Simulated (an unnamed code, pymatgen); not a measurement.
**An unknown phase: cell and symmetry from its lines**

Radiation: neutrons of λ = 1 Å (absorption by In left out). One phase. Its formula is InPb3C. Its calculated density is 9.46 g/cm³.

The pattern is calculated, not measured: kinematic powder neutron diffraction, constant wavelength, bound coherent scattering lengths of natural elements, Lorentz factor 1/(sin² θ cos θ), nuclear scattering alone (pymatgen; no thermal factor). Listed are lines of intensity 0.1 or more between 1° and 70°.

2θ in degrees (relative intensity): 11.289 (37), 15.991 (0.4), 19.617 (75), 22.690 (98), 25.410 (30), 27.882 (0.3), 32.305 (100), 34.324 (21), 36.243 (0.2), 38.078 (64), 39.841 (45), 41.542 (12), 43.187 (0.3), 46.336 (26), 47.850 (19), 49.328 (0.2), 50.774 (39), 52.191 (86), 53.581 (16), 57.613 (73), 58.916 (8.4), 60.202 (0.2), 61.471 (38), 63.966 (18), 65.194 (0.1), 67.613 (29), 68.807 (11), 69.991 (0.1)

Q: What are the crystal system, the lattice parameters and the possible space groups?

Take 1/d² = (2 sin θ/λ)² for each line. The values are whole multiples N of one number, 0.038696 Å⁻², so the metric is cubic with N = h² + k² + l².

| 2θ (°) | 1/d² (Å⁻²) | N | hkl | a = d√N (Å) |
| --- | --- | --- | --- | --- |
| 11.289 | 0.03870 | 1 | 100 | 5.0836 |
| 15.991 | 0.07739 | 2 | 110 | 5.0836 |
| 19.617 | 0.11608 | 3 | 111 | 5.0836 |
| 22.690 | 0.15479 | 4 | 200 | 5.0835 |
| 25.410 | 0.19348 | 5 | 210 | 5.0836 |
| 27.882 | 0.23217 | 6 | 211 | 5.0836 |
| 32.305 | 0.30957 | 8 | 220 | 5.0835 |
| 34.324 | 0.34828 | 9 | 221, 300 | 5.0835 |
| 36.243 | 0.38697 | 10 | 310 | 5.0835 |
| 38.078 | 0.42566 | 11 | 311 | 5.0835 |
| 39.841 | 0.46435 | 12 | 222 | 5.0836 |
| 41.542 | 0.50306 | 13 | 320 | 5.0835 |
| 43.187 | 0.54175 | 14 | 321 | 5.0835 |
| 46.336 | 0.61914 | 16 | 400 | 5.0835 |
| 47.850 | 0.65785 | 17 | 322, 410 | 5.0835 |
| 49.328 | 0.69654 | 18 | 411, 330 | 5.0835 |
| 50.774 | 0.73524 | 19 | 331 | 5.0835 |
| 52.191 | 0.77394 | 20 | 420 | 5.0835 |

(The table shows the first 18 lines; the rest index alike.) Cell: a = 5.0835 Å; volume 131.4 Å³.

In the true structure no condition holds for general hkl: the lattice is primitive. The space group sets no further condition on zones or rows. Absences alone leave P23, Pm-3, P432, P-43m and Pm-3m; intensities must choose among them.

Z = ρV/(1.6605 M) = 9.46 × 131.4/(1.6605 × 748.43) = 1.00, so Z = 1.

The pattern was computed from this structure, InPb3C, Pm-3m (no. 221):

```
site  atom    x    y    z
  3c    Pb    0  1/2  1/2
  1a    In    0    0    0
  1b     C  1/2  1/2  1/2
```

A made-up structure: cell and coordinates come from a r2SCAN relaxation of a made-up starting structure.

Run times and hardware (InPb3C), all on 4 threads of AMD EPYC 9B14 (Zen 4), shared host:

| program | run | level | atoms | k-mesh | cutoff | wall time |
| --- | --- | --- | --- | --- | --- | --- |
| pymatgen | neutron powder pattern | – | – | – | – | 1.3 s |
| unnamed code | cell relaxation | r2SCAN | 5 | 6×6×6 | 500 eV | 11 s |

[Logs are printed without paths, hosts, clocks, repeated set-up lines and the standing remarks that a program may print on its own settings, such as how far it seeks lower states.]

[A formula made up here can match a known compound.]
